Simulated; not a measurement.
**Kohn anomalies in Pt-Rh stack of (100) layers**

Wanted: frequencies of Pt-Rh stack of (100) layers solved wavevector by wavevector at several smearings. The first relaxation steps of the session are not shown, so no cell shown is the starting entry, unless a step says so.

Method: DFT PBEsol, scalar-relativistic, plane waves, PAW; PAW set soft_1.

This is a report of a sequence of runs, with most program output left out.

## Step 1: The cell after earlier relaxation steps

The cell holds 2 atoms: 1 Pt and 1 Rh. Cell: a = 2.606 Å, b = 2.606 Å, c = 27.600 Å, α = 90.0°, β = 90.0°, γ = 90.0°. Vacuum lies along c.

## Step 2: Relaxing tightly for phonons

Residual forces and stress shift phonon frequencies, so the cell is relaxed again, with tight thresholds and the mesh and smearing of this input. Earlier relaxation steps are not shown.

Input file input.yaml:

```yaml
crystal:
  lattice:
    - [2.6057471587, 0.0, 0.0]
    - [0.0, 2.6057471587, 0.0]
    - [0.0, 0.0, 27.599999956]
  atoms:
    - { symbol: Pt, position: [0.0, 0.0, 0.1991228796] }
    - { symbol: Rh, position: [0.5, 0.5, 0.2682684255] }
  periodic: [true, true, false]
kpoints:
  mp_grid: { grid: [12, 12, 1] }
hamiltonian:
  xc: pbesol
  pseudopotentials: { kind: paw, paw: { folder: soft_1 }, xc_functional: pbe }
scf:
  occupations: { method: methfessel_paxton, width: 0.2 }
output:
  forces: true
  stress: true
  eigenvalues: true
  write_density: true
  write_potential: true
  elf: true
  volumetric_format: npy
relax:
  adjacent_minimum: "off"
  f_tol: 0.001
  max_steps: 60
  cell: { stress_2d_tol: 0.002 }
```

Launch:

```sh
$ dft run input.yaml --threads 4 --pin off --max-ram 12288MiB --backend cpu --events-out ev --progress --plain --runs-dir out
```

Run time: 16 s. Hardware: 4 threads of Arm Neoverse V2, shared host; peak memory 0.58 GiB.

Little changed from the start: no atom moved by 0.005 Å and no cell edge by 0.1 %.

Numbers from this step:

```yaml
metallic_on_mesh: yes
gap_on_the_k_mesh: 0 eV
```

Electrostatic potential energy in the ca plane at fractional y = 0.000, with atoms of Pt within 0.2 Å of it. With pseudopotentials it is smooth inside the atoms' cores, unlike the true potential.

Ten even steps from '0' (-62 eV) to '9' (0 eV), each cell a mean:
```
99999999999972000389999999999999999999999999
99999999999985101689999999999999999999999999
99999999999998656899899999999999999999999999
99999999999999888998889999999999999999999999
99999999999998777898889999999999999999999999
99999999999986323789999999999999999999999999
99999999999983000489999999999999999999999999
99999999999971000389999999999999999999999999
```
Columns run along c (16.0 Å, from fractional 0.00 to 0.58 of the cell; values clipped at the 3rd and 97th percentile), rows up along a (2.6 Å). Atoms in or near the plane, at fractional coordinates: Pt at (0.20, 0.00).

ELF in the ca plane at fractional y = 0.000, with atoms of Pt within 0.2 Å of it. It is the smooth field of the valence electrons, not physical close to the nuclei.

Ten even steps from '0' (0.00) to '9' (0.60), each cell a mean:
```
00000000012468999753333321000000000000000000
00000000012346887543334321100000000000000000
00000000002345564443344432100000000000000000
00000000001345544433345432100000000000000000
00000000001345554443344432100000000000000000
00000000012345776543344331100000000000000000
00000000012458998743333321000000000000000000
00000000013469999853333321000000000000000000
```
Columns run along c (16.0 Å, from fractional 0.00 to 0.58 of the cell), rows up along a (2.6 Å). Atoms in or near the plane, at fractional coordinates: Pt at (0.20, 0.00).

Valence density in the ca plane at fractional y = 0.000, with atoms of Pt within 0.2 Å of it. It is the smooth field of the valence electrons, not physical close to the nuclei.

Values in units of 1e0 e/Å³, 5 rows by 16 columns, each cell a mean:
```
0.0 0.0 0.0 0.0 0.8 7.3 1.8 0.2 0.1 0.0 0.0 0.0 0.0 0.0 0.0 0.0
0.0 0.0 0.0 0.0 0.2 1.6 0.5 0.3 0.1 0.0 0.0 0.0 0.0 0.0 0.0 0.0
0.0 0.0 0.0 0.0 0.2 0.6 0.4 0.4 0.1 0.0 0.0 0.0 0.0 0.0 0.0 0.0
0.0 0.0 0.0 0.0 0.4 3.2 0.8 0.3 0.1 0.0 0.0 0.0 0.0 0.0 0.0 0.0
0.0 0.0 0.0 0.0 1.0 9.1 2.3 0.2 0.1 0.0 0.0 0.0 0.0 0.0 0.0 0.0
```
Columns run along c (16.0 Å, from fractional 0.00 to 0.58 of the cell), rows up along a (2.6 Å). Atoms in or near the plane, at fractional coordinates: Pt at (0.20, 0.00).

## Step 3: Wavevectors along a line: Fermi–Dirac smearing of 0.1 eV

The smearing blurs the Fermi surface that screens the phonons; a Fermi–Dirac width is an electronic temperature.

Input file input.yaml:

```yaml
crystal:
  lattice:
    - [2.6054244305, 0.0, 0.0]
    - [0.0, 2.6054244305, 0.0]
    - [0.0, 0.0, 27.599999956]
  atoms:
    - { symbol: Pt, position: [0.0, 0.0, 0.199126581] }
    - { symbol: Rh, position: [0.5, 0.5, 0.2682647241] }
  periodic: [true, true, false]
kpoints:
  mp_grid: { grid: [20, 20, 1] }
hamiltonian:
  xc: pbesol
  pseudopotentials: { kind: paw, paw: { folder: soft_1 }, xc_functional: pbe }
scf:
  occupations: { method: fermi_dirac, width: 0.1 }
output:
  eigenvalues: true
phonons:
  method: dfpt
  qpoints: [[0, 0, 0], [0.0, 0.25, 0.0], [0.0, 0.5, 0.0]]
```

Run time: 4.1 min. Hardware: 4 threads; peak memory 2.1 GiB.

Each wavevector solved by linear response. Frequency against |q| along the line:

```tsv
|q| along the line (Å⁻¹)	mode 1 (cm⁻¹)	mode 2 (cm⁻¹)	mode 3 (cm⁻¹)	mode 4 (cm⁻¹)	mode 5 (cm⁻¹)	mode 6 (cm⁻¹)
0.000	0	0	0	137	137	186
0.603	39.6	51.2	113	123	167	199
1.206	72.2	77.1	115	125	197	211
```

## Step 4: Phonons along a line: Fermi–Dirac smearing of 0.25 eV

Each wavevector is solved by itself, so no interpolation smooths a dip of the branch.

input.yaml, as its differences from that of step 3:

```diff
@@ -15,3 +15,3 @@
 scf:
-  occupations: { method: fermi_dirac, width: 0.1 }
+  occupations: { method: fermi_dirac, width: 0.25 }
 output:
```

Wider smearing eases the sum over k-points of a metal but moves the result away from its zero-temperature value.

Run time: 4.4 min. Hardware: 4 threads; peak memory 2.2 GiB.

Each wavevector solved by linear response. The frequency by |q| along the line:

```tsv
|q| along the line (Å⁻¹)	mode 1 (cm⁻¹)	mode 2 (cm⁻¹)	mode 3 (cm⁻¹)	mode 4 (cm⁻¹)	mode 5 (cm⁻¹)	mode 6 (cm⁻¹)
0.000	0	0	0	134	134	187
0.603	40.7	48.5	113	120	173	196
1.206	72.0	79.8	106	124	205	213
```

Against step 3 (now smearing width 0.25 eV), the free energy moves by -141.6 meV an atom.

## Step 5: Wavevectors along a line: Fermi–Dirac smearing of 0.04 eV

input.yaml, as its differences from that of step 4:

```diff
@@ -15,3 +15,3 @@
 scf:
-  occupations: { method: fermi_dirac, width: 0.25 }
+  occupations: { method: fermi_dirac, width: 0.04 }
 output:
```

Narrower smearing comes nearer the zero-temperature value but asks more of the mesh.

It took 4.4 min on 4 threads; peak memory 2.1 GiB; 17 min of CPU time.

Each wavevector solved by linear response. The frequency by |q| along the line:

```tsv
|q| along the line (Å⁻¹)	mode 1 (cm⁻¹)	mode 2 (cm⁻¹)	mode 3 (cm⁻¹)	mode 4 (cm⁻¹)	mode 5 (cm⁻¹)	mode 6 (cm⁻¹)
0.000	0	0	0	137	137	189
0.603	38.0	52.4	115	123	164	200
1.206	68.3	75.9	116	125	196	211
```

Against step 3 (now smearing width 0.04 eV), the free energy moves by +22.5 meV an atom.

## Step 6: Wavevectors along a line: Methfessel–Paxton smearing of 0.2 eV

input.yaml, as its differences from that of step 5:

```diff
@@ -15,3 +15,3 @@
 scf:
-  occupations: { method: fermi_dirac, width: 0.04 }
+  occupations: { method: methfessel_paxton, width: 0.2 }
 output:
```

Wall time 4.2 min (4 threads); peak memory 2.1 GiB.

Each wavevector solved by linear response. The frequency by |q| along the line:

```tsv
|q| along the line (Å⁻¹)	mode 1 (cm⁻¹)	mode 2 (cm⁻¹)	mode 3 (cm⁻¹)	mode 4 (cm⁻¹)	mode 5 (cm⁻¹)	mode 6 (cm⁻¹)
0.000	0	0	0	136	136	188
0.603	37.8	51.6	114	123	163	200
1.206	69.0	74.5	116	124	195	210
```

Against step 3 (now occupations Methfessel-Paxton and smearing width 0.2 eV), the free energy moves by +27.7 meV an atom.

## Step 7: The lowest branch at each setting

Lowest frequency against |q| along the line:

```tsv
|q| along the line (Å⁻¹)	fermi dirac 0.1 eV, k 20x20x1 (cm⁻¹)	fermi dirac 0.25 eV, k 20x20x1 (cm⁻¹)	fermi dirac 0.04 eV, k 20x20x1 (cm⁻¹)	methfessel paxton 0.2 eV, k 20x20x1 (cm⁻¹)
0.000	0	0	0	0
0.603	39.6	40.7	38.0	37.8
1.206	72.2	72.0	68.3	69.0
```

## Step 8: What came out

| Quantity | Value |
| --- | --- |
| phonon run of the rows without a label of their own | PBEsol, k 20×20×1 |
| lowest branch at the last solved point, Fermi–Dirac 0.1 eV | 72.2 cm⁻¹ at \|q\| = 1.21 Å⁻¹ |
| lowest branch at the last solved point, Fermi–Dirac 0.25 eV | 72.0 cm⁻¹ at \|q\| = 1.21 Å⁻¹ |
| lowest branch at the last solved point, Fermi–Dirac 0.04 eV | 68.3 cm⁻¹ at \|q\| = 1.21 Å⁻¹ |
| lowest branch at the last solved point, Methfessel–Paxton 0.2 eV | 69.0 cm⁻¹ at \|q\| = 1.21 Å⁻¹ |

No branch softens by more than 4 % of the top frequency as the smearing narrows, so no anomaly that hangs on the smearing shows at these points. The line holds 3 wavevectors, so a narrow dip between them would be missed. Between Fermi–Dirac 0.25 eV and Fermi–Dirac 0.04 eV the largest change, with modes counted by rank of frequency, is in mode 3 at |q| = 1.21 Å⁻¹, from 106 to 116 cm⁻¹. Where branches cross, a count by rank can hide a softening. At the narrowest width the k mesh may not resolve the Fermi surface, so part of the change can be mesh noise. Spin–orbit coupling, left out here, matters for Pt. The PAW files were made for PBE; under other functionals the run regenerates their frozen core. The structure was built by hand as an ordered model, and its stability against other phases was not tested.

[Logs are printed without paths, hosts, clocks, repeated set-up lines and the standing remarks that a program may print on its own settings, such as how far it seeks lower states.]

[Hosts, paths, dates, database ids (printed as entryN), source tags and the programs' standing remarks are cut or masked in the printed files.]
